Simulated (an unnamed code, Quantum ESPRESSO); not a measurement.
# honeycomb AlAs, 1 layer in an electric field, part 6 of 6

Wanted: polarisability and gap of honeycomb AlAs, 1 layer against a perpendicular field.

Quantum ESPRESSO 7.5; plane-wave DFT, LDA, GBRV ultrasoft pseudopotentials; geometry and cross-check by the unnamed code with PAW datasets.

So far. Step 14 (Valence density): The density integrates to 8.000 electrons, as the 8 of the input ask. Step 19 (Cross-check with the unnamed code: field 0.1 V/Å): At 0.1 V/Å the unnamed code's dipole is 0.0887 e Å against 0.0887 from pw.x, under another functional.

### 22. SCF with pw.x, with smearing = mv, degauss = 0.005 and diagonalization = cg

A sensitivity test on the input.

Level of this step: plane-wave DFT, LDA, GBRV ultrasoft pseudopotentials (Quantum ESPRESSO 7.5).

f1.w0.in reads:

```
&control
  prefix = 'f1.w0'
  outdir = './out'
  pseudo_dir = './pseudo'
  calculation = 'scf'
  tprnfor = .true.
  tefield = .true.
  dipfield = .true.
/
&system
  ibrav = 0
  nat = 2
  ntyp = 2
  ecutwfc = 40
  ecutrho = 200
  occupations = 'smearing'
  smearing = 'mv'
  degauss = 0.005
  edir = 3
  emaxpos = 0.97
  eopreg = 0.04
  eamp = 0.00194469
/
&electrons
  conv_thr = 1e-09
  mixing_beta = 0.4
  electron_maxstep = 120
  mixing_mode = 'plain'
  diagonalization = 'cg'
/
ATOMIC_SPECIES
  As  74.9216  as_lda_v1.uspp.F.UPF
  Al  26.9815  al_lda_v1.uspp.F.UPF
CELL_PARAMETERS angstrom
  4.05696302590890 0.00000000000000 0.00000000000000
  -2.02848151295445 3.51343304265129 -0.00000000000000
  0.00000000000000 -0.00000000000000 17.50000000000000
ATOMIC_POSITIONS crystal
  As  0.666666666667 0.333333333333 0.487271288461
  Al  0.333333333333 0.666666666667 0.512728711539
K_POINTS automatic
  12 12 1 0 0 0
```

On the command line:

```sh
> OMP_NUM_THREADS=1 mpirun -n 4 pw.x -nk 4 -in f1.w0.in > f1.w0.out
```

The log of the run:

```text
[banner, memory and clock lines left out]
Program PWSCF v.7.5 starts
[citation notice left out]

[...]
bravais-lattice index     =            0
     lattice parameter (alat)  =       7.6665  a.u.
     unit-cell volume          =    1683.3227 (a.u.)^3
     number of atoms/cell      =            2
     number of atomic types    =            2
     number of electrons       =         8.00
     number of Kohn-Sham states=            8
     kinetic-energy cutoff     =      40.0000  Ry
     charge density cutoff     =     200.0000  Ry
     scf convergence threshold =      1.0E-09
     mixing beta               =       0.4000
     number of iterations used =            8  plain     mixing
     Exchange-correlation= SLA  PZ   NOGX NOGC
                           (   1   1   0   0   0   0   0)

[...]
PseudoPot. # 1 for As read from file:
     ./pseudo/as_lda_v1.uspp.F.UPF
     Pseudo is Ultrasoft + core correction, Zval =  5.0
     Generated by new atomic code, or converted to UPF format
     Using radial grid of  875 points,  6 beta functions with:
                l(1) =   0
                l(2) =   0
                l(3) =   1
                l(4) =   1
                l(5) =   2
                l(6) =   2
     Q(r) pseudized with  8 coefficients,  rinner =    1.300   1.300   1.300
                                                       1.300   1.300

     PseudoPot. # 2 for Al read from file:
     ./pseudo/al_lda_v1.uspp.F.UPF
     Pseudo is Ultrasoft + core correction, Zval =  3.0
     Generated by new atomic code, or converted to UPF format
     Using radial grid of  893 points,  3 beta functions with:
                l(1) =   0
                l(2) =   1
                l(3) =   2
     Q(r) pseudized with  8 coefficients,  rinner =    0.900   0.900   0.900
                                                       0.900   0.900

     atomic species   valence    mass     pseudopotential
     As                5.00    74.92160     As( 1.00)
     Al                3.00    26.98150     Al( 1.00)

     No symmetry found

[...]
number of k points=    74  Marzari-Vanderbilt smearing, width (Ry)=  0.0050
[...]
Dense  grid:    80393 G-vectors     FFT dimensions: (  36,  36, 150)

     Smooth grid:    57649 G-vectors     FFT dimensions: (  32,  32, 135)

     Initial potential from superposition of free atoms

     starting charge       7.9976, renormalised to       8.0000

     negative rho (up, down):  1.751E-04 0.000E+00

     Adding external electric field

     Computed dipole along edir(3) :
        Dipole                0.0011 Ry au,          0.0028 Debye
        Dipole field          0.0000 Ry au,

        E field amplitude [Ha a.u.]:  1.9447E-03
        Potential amp.        0.1230 Ry
        Total length         31.7474 bohr

     Starting wfcs are    8 randomized atomic wfcs

     Self-consistent Calculation

     iteration #  1     ecut=    40.00 Ry     beta= 0.40
     CG style diagonalization
     ethr =  1.00E-02,  avg # of iterations =  3.9

     negative rho (up, down):  2.000E-04 0.000E+00

     Adding external electric field

     Computed dipole along edir(3) :
        Dipole                0.3392 Ry au,          0.8621 Debye
        Dipole field          0.0025 Ry au,

        E field amplitude [Ha a.u.]:  1.9447E-03
        Potential amp.       -0.0373 Ry
        Total length         31.7474 bohr

     total energy              =     -46.40246808 Ry
     estimated scf accuracy    <       0.14229491 Ry

     iteration #  2     ecut=    40.00 Ry     beta= 0.40
[...]
negative rho (up, down):  2.289E-04 0.000E+00

[...]
Dipole                0.0998 Ry au,          0.2536 Debye
[...]
E field amplitude [Ha a.u.]:  1.9447E-03
[...]
total energy              =     -46.42084871 Ry
     estimated scf accuracy    <       0.03563223 Ry

     iteration #  3     ecut=    40.00 Ry     beta= 0.40
[...]
negative rho (up, down):  2.497E-04 0.000E+00

[...]
Dipole                0.1630 Ry au,          0.4144 Debye
[...]
E field amplitude [Ha a.u.]:  1.9447E-03
[...]
total energy              =     -46.42613661 Ry
     estimated scf accuracy    <       0.00748192 Ry

     iteration #  4     ecut=    40.00 Ry     beta= 0.40
[...]
negative rho (up, down):  2.711E-04 0.000E+00

[...]
Dipole                0.1742 Ry au,          0.4429 Debye
[...]
E field amplitude [Ha a.u.]:  1.9447E-03
[...]
total energy              =     -46.42663607 Ry
     estimated scf accuracy    <       0.00069733 Ry

     iteration #  5     ecut=    40.00 Ry     beta= 0.40
[...]
c_bands:  1 eigenvalues not converged
     c_bands:  1 eigenvalues not converged
     c_bands:  1 eigenvalues not converged
[...]
negative rho (up, down):  2.770E-04 0.000E+00

[...]
Dipole                0.1681 Ry au,          0.4271 Debye
[...]
E field amplitude [Ha a.u.]:  1.9447E-03
[...]
total energy              =     -46.42669863 Ry
     estimated scf accuracy    <       0.00004585 Ry

     iteration #  6     ecut=    40.00 Ry     beta= 0.40
[...]
c_bands:  1 eigenvalues not converged
     c_bands:  1 eigenvalues not converged
[...]
negative rho (up, down):  2.810E-04 0.000E+00

[...]
Dipole                0.1670 Ry au,          0.4245 Debye
[...]
E field amplitude [Ha a.u.]:  1.9447E-03
[...]
total energy              =     -46.42670880 Ry
     estimated scf accuracy    <       0.00000459 Ry

     iteration #  7     ecut=    40.00 Ry     beta= 0.40
[...]
negative rho (up, down):  2.834E-04 0.000E+00

[...]
Dipole                0.1676 Ry au,          0.4261 Debye
[...]
E field amplitude [Ha a.u.]:  1.9447E-03
[...]
total energy              =     -46.42671104 Ry
     estimated scf accuracy    <       0.00000049 Ry

     iteration #  8     ecut=    40.00 Ry     beta= 0.40
[...]
negative rho (up, down):  2.849E-04 0.000E+00

[...]
Dipole                0.1676 Ry au,          0.4260 Debye
[...]
E field amplitude [Ha a.u.]:  1.9447E-03
[...]
total energy              =     -46.42671133 Ry
     estimated scf accuracy    <       0.00000006 Ry

     iteration #  9     ecut=    40.00 Ry     beta= 0.40
[...]
negative rho (up, down):  2.856E-04 0.000E+00

[...]
Dipole                0.1676 Ry au,          0.4261 Debye
[...]
E field amplitude [Ha a.u.]:  1.9447E-03
[...]
total energy              =     -46.42671135 Ry
     estimated scf accuracy    <       0.00000002 Ry

     iteration # 10     ecut=    40.00 Ry     beta= 0.40
[...]
negative rho (up, down):  2.868E-04 0.000E+00

[...]
Dipole                0.1677 Ry au,          0.4263 Debye
[...]
E field amplitude [Ha a.u.]:  1.9447E-03
[...]
End of self-consistent calculation

          k = 0.0000 0.0000 0.0000 (  7237 PWs)   bands (ev):

   -14.5101  -5.6388  -4.1560  -4.1560  -2.0455   0.2023   1.0949   1.0949

          k = 0.0000 0.0962 0.0000 (  7207 PWs)   bands (ev):

   -14.4553  -5.6200  -4.7092  -4.2568  -1.5535   0.2986   0.9940   1.3396

[...]
the Fermi energy is    -3.0914 ev

!    total energy              =     -46.42671136 Ry
     estimated scf accuracy    <          5.6E-10 Ry
     smearing contrib. (-TS)   =       0.00000000 Ry
     internal energy E=F+TS    =     -46.42671136 Ry

     The total energy is F=E-TS. E is the sum of the following terms:
     one-electron contribution =     -61.72052626 Ry
     hartree contribution      =      32.14359210 Ry
     xc contribution           =     -35.21462948 Ry
     ewald contribution        =      18.36529461 Ry
     electric field correction =      -0.00044233 Ry

     convergence has been achieved in  10 iterations

     negative rho (up, down):  2.868E-04 0.000E+00

     Forces acting on atoms (cartesian axes, Ry/au):

     atom    1 type  1   force =    -0.00000001   -0.00000004    0.00391618
     atom    2 type  2   force =     0.00000001    0.00000004   -0.00391618

     Total force =     0.005538     Total SCF correction =     0.000033

[...]
```

Beside the run it was changed from:

| quantity | this run | unchanged run | difference |
| --- | --- | --- | --- |
| dipole along the normal (e·Å) | 0.08875 | 0.08869 | 6.2e-5 |
| free energy (eV) | -631.6676 | -631.6676 | 0 |
| SCF iterations | 10 | 8 |  |

The free energy moves by +0 meV an atom.

This run starts from superposed atoms, the unchanged one from a saved density, so their iteration counts don't compare.

The physical values in this table move by up to 0.07 %.

### 23. By hand

α = Δp/E = (0.08869 − (0.06296)) e Å / 0.1 V/Å = 0.2573 e Å²/V; times e/(4πε₀) = 14.40 V Å this is 3.705 Å³. With A = 14.254 Å², 4πα/A = 3.267 Å.

### 24. Summary of results

| Property | Result |
| --- | --- |
| polarisability along the normal, a cell | 3.71 Å³ |
| sheet polarisability 4πα/A | 3.27 Å |
| dipole without a field | 0.063 e·Å |
| Kohn-Sham ionisation potential, upper face | 5.00 eV |
| gap along the path at 0 V/Å | 1.53 eV |
| gap along the path at 0.2 V/Å | 1.53 eV |
| gap along the path at 0.3 V/Å | 1.52 eV |

In words: The sheet answers a field with a polarisability of 3.71 Å³ a cell, or 4πα/A = 3.27 Å (LDA, GBRV ultrasoft). In pw.x the dipole follows the field linearly over the range tried. A perfect conductor 3.27 Å thick would screen alike; the outer atoms lie 0.45 Å apart. At 0.1 V/Å the sheet takes 0.327 eV off the potential drop. At 0.2 V/Å the gap along the path is unchanged within 0.01 eV. Quantum ESPRESSO and the unnamed code give 3.706 and 3.729 Å³ for the polarisability (pw.x from 0 and 0.1 V/Å, the unnamed code from ±0.1 V/Å, under PBE), which agree. The ions stay at their zero-field places, so this is the electrons' response alone. Semilocal gaps are too small, and in strong fields empty levels can belong to the vacuum. Spin-orbit coupling is left out; depending on the atoms that carry the levels of interest, it can split and shift them by tens to hundreds of meV.

[Logs are printed without paths, hosts, clocks, repeated set-up lines and the standing remarks that a program may print on its own settings, such as how far it seeks lower states.]

[Hosts, paths, dates, database ids (printed as entryN), source tags and the programs' standing remarks are cut or masked in the printed files.]

[Maps of the electrostatic potential energy from the unnamed code leave out the sawtooth potential of an applied field or a dipole correction, so their vacuum need not be flat; planar profiles and work functions include it.]
